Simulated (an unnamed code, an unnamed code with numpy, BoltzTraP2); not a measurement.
# Strain and the band edges of BeCdO2 (invented, CuAu-ordered zincblende type), part 2 of 2

Aim: how do the band edges of BeCdO2 (invented, CuAu-ordered zincblende type) move and split under small strains? The cell was relaxed beforehand at this level; its volume lies 6.8 % under that of the starting entry.

unnamed code; DFT PBE, scalar-relativistic, plane waves, PAW.

So far. Step 5 (Strained cell: uniform, -0.5 %): The pressure is 2.16 GPa.

## 9. Strained cell: along z, -0.5 %

The opposite sign, so that central differences cancel the even orders.

The cell differs from the one that the last finished run ended in (c 4.876 → 4.828 Å).

input.yaml

```yaml
crystal:
  lattice:
    - [3.0163776584, 0.0, 0.0]
    - [0.0, 3.0163776584, 0.0]
    - [0.0, 0.0, 4.8278331283]
  atoms:
    - { symbol: Be, position: [0.0, 0.0, 0.0] }
    - { symbol: Cd, position: [0.5, 0.5, 0.5] }
    - { symbol: O, position: [0.0, 0.5, 0.1718895411] }
    - { symbol: O, position: [0.5, 0.0, 0.8281104589] }
kpoints:
  mp_grid: { grid: [8, 8, 4] }
hamiltonian:
  xc: pbe
scf:
  occupations: { method: gaussian, width: 0.01 }
  n_extra_bands: 8
output:
  forces: true
  stress: true
  eigenvalues: true
  eigenstates: { kpoints: [[0.0, 0.0, 0.0], [0.0, 0.0, 0.0]] }
  write_potential: true
  volumetric_format: npy
relax:
  adjacent_minimum: "off"
  f_tol: 0.002
  max_steps: 30
```

Launch:

```bash
dft run input.yaml --threads 2 --pin off --max-ram 5120MiB --backend cpu --events-out ev --progress --plain --runs-dir out
```

Numbers of over 12 decimals in the logs are rounded to 6 here.

The program printed:

```text
[...]
Crystal: 4 atoms, lattice volume = 43.926 Å³
Basis set: ecut = 420 eV, 849 PW (Γ), exchange–correlation on 48×48×72 points (8 copies of the dense FFT grid, shifted against one another)
Bands: 25, of which v1, the nominal top of the filled ones, is band 17 counted from 1 (16 counted from 0)
Symmetry: 8 space group operations
[...]
k-point 44: bands = [... 13 lower, 6.3585, 6.5260, 6.5260, 7.5707, 16.1861, 16.1861, 18.0525, 19.1587, ... 4 higher]
--- Relaxed structure (3 steps of the walk, 3 accepted, 0 SCFs on fresh bases) ---
  F+E_penalty+E_count = -9483.74673053 eV   max|allowed force component| = 5.944e-6 eV/Å
  atoms:
    - { symbol: Be, position: [0, 0.0, 0] }
    - { symbol: Cd, position: [0.5, 0.5, 0.500000] }
    - { symbol: O, position: [0, 0.5, 0.171506] }
    - { symbol: O, position: [0.5, 0.0, 0.828494] }
[key lines of the parts left out:]
SCF converged after 6 iterations
Free energy (F): -9483.746731 eV
Fermi energy:    9.635542 eV
P = ⅓ Tr σ = 0.7982 GPa (7.982 kbar)
```

The job ended after 2.3 s (2 threads of AMD EPYC 9R45, shared host; peak memory 0.41 GiB; 4.4 s of CPU time).

From the run's Fermi level; bands 1 to 17 are filled. Levels at the listed points:

```csv
k1,k2,k3,band 15 (eV),band 16 (eV),band 17 (eV),band 18 (eV),band 19 (eV),band 20 (eV)
0,0,0,-2.065,-0.4714,-0.4714,0.4713,5.915,10.57
0,0,0,-2.065,-0.4714,-0.4714,0.4713,5.915,10.57
```

## 10. Deformation potentials

Levels of different cells share no zero. Differences between bands need none; single edges are taken against the potential at the nuclei and a deep semicore band.

This step: DFT PBE, scalar-relativistic, plane waves, PAW (unnamed code with numpy post-processing).

This step gave:

```yaml
modulus_for_uniform_scaling_voigt: 139.4 GPa
conduction_volume_potential: -2.825 eV, from the deepest semicore band
valence_volume_potential: -1.007 eV, from the deepest semicore band
longitudinal_constants: 221.9, 221.9, 243.6 GPa, along x, y and z of the run's Cartesian frame, ions relaxed
effective_acoustic_potentials: 2.74, 2.94 eV, electrons and holes, as the scattering model takes them: the volume part, with a shear part where a uniaxial potential or b and d were obtained; below cubic symmetry the r.m.s. over the strain directions that were run, each counted once
bulk_modulus: 134.3 GPa
volume_deformation_potential_of_the_gap: -1.818 eV, dE_gap/dlnV
pressure_coefficient_of_the_gap: 11 meV/GPa
```

Central differences at +-0.005; hydro per unit volume strain; mean over a degenerate set; potential at the nuclei: smooth potential under a Gaussian of 0.2 Å, mean over atoms; neither reference gives absolute potentials. Deformation, by row:

```
strain        band  point  kx (Å⁻¹)  ky (Å⁻¹)  kz (Å⁻¹)  dE/d(strain), from the electrostatic potential at the nuclei (eV)  the same from the deepest semicore band (eV)  lowest branch less the mean (eV)  highest branch less the mean (eV)
 hydro  conduction      Γ         0         0         0                                                             -1.641                                        -2.825                                 -                                  -
 hydro     valence      Γ         0         0         0                                                              0.177                                        -1.007                                 0                                  0
    xx  conduction      Γ         0         0         0                                                             -1.177                                         -3.75                                 -                                  -
    xx     valence      Γ         0         0         0                                                                  0                                        -2.573                            -2.523                              2.523
    zz  conduction      Γ         0         0         0                                                              -2.57                                        -0.972                                 -                                  -
    zz     valence      Γ         0         0         0                                                              0.471                                         2.069                                 0                                  0
```

One per cent more volume, by uniform scaling, moves the gap of 0.93 eV by -18 meV.

## 11. Summary of results

| Quantity | Value |
| --- | --- |
| modulus for uniform scaling (Voigt) | 139.4 GPa |
| conduction volume potential | -2.825 eV, from the deepest semicore band |
| valence volume potential | -1.007 eV, from the deepest semicore band |
| longitudinal constants | 221.9, 221.9, 243.6 GPa, along x, y and z of the run's Cartesian frame, ions relaxed |
| effective acoustic potentials | 2.74, 2.94 eV, electrons and holes, as the scattering model takes them: the volume part, with a shear part where a uniaxial potential or b and d were obtained; below cubic symmetry the r.m.s. over the strain directions that were run, each counted once |
| bulk modulus | 134.3 GPa |
| volume deformation potential of the gap | -1.818 eV, dE_gap/dlnV |
| pressure coefficient of the gap | 11 meV/GPa |

**Reading.** The gap changes by -1.82 eV per unit of uniform volume strain, and by 11 meV per GPa of hydrostatic pressure. Uniform shrinking of the cell opens the gap. Pressure strains the axes unevenly, so the pressure coefficient follows from the strain along each axis and is not the volume potential over the bulk modulus. Differences between bands need no reference. Shifts of a single edge depend on the reference, and neither one used here is absolute. Spin–orbit coupling is left out, which can shift and split bands of the heavier elements. The structure was built on a prototype and is not known to exist; its stability against other structures was not tested. Heavy hole masses rest on level differences of a few meV, which the changing plane-wave count disturbs at this cutoff; they can be off by a quarter. Below cubic symmetry pressure strains the axes unequally, so the pressure coefficient is built from the potentials along the axes and differs from −a/B.

[Launcher and loader lines and one remark on files are left out of these logs.]

[Logs are printed without paths, hosts, clocks, repeated set-up lines and the standing remarks that a program may print on its own settings, such as how far it seeks lower states.]

[Hosts, paths, dates, database ids (printed as entryN), source tags and the programs' standing remarks are cut or masked in the printed files.]
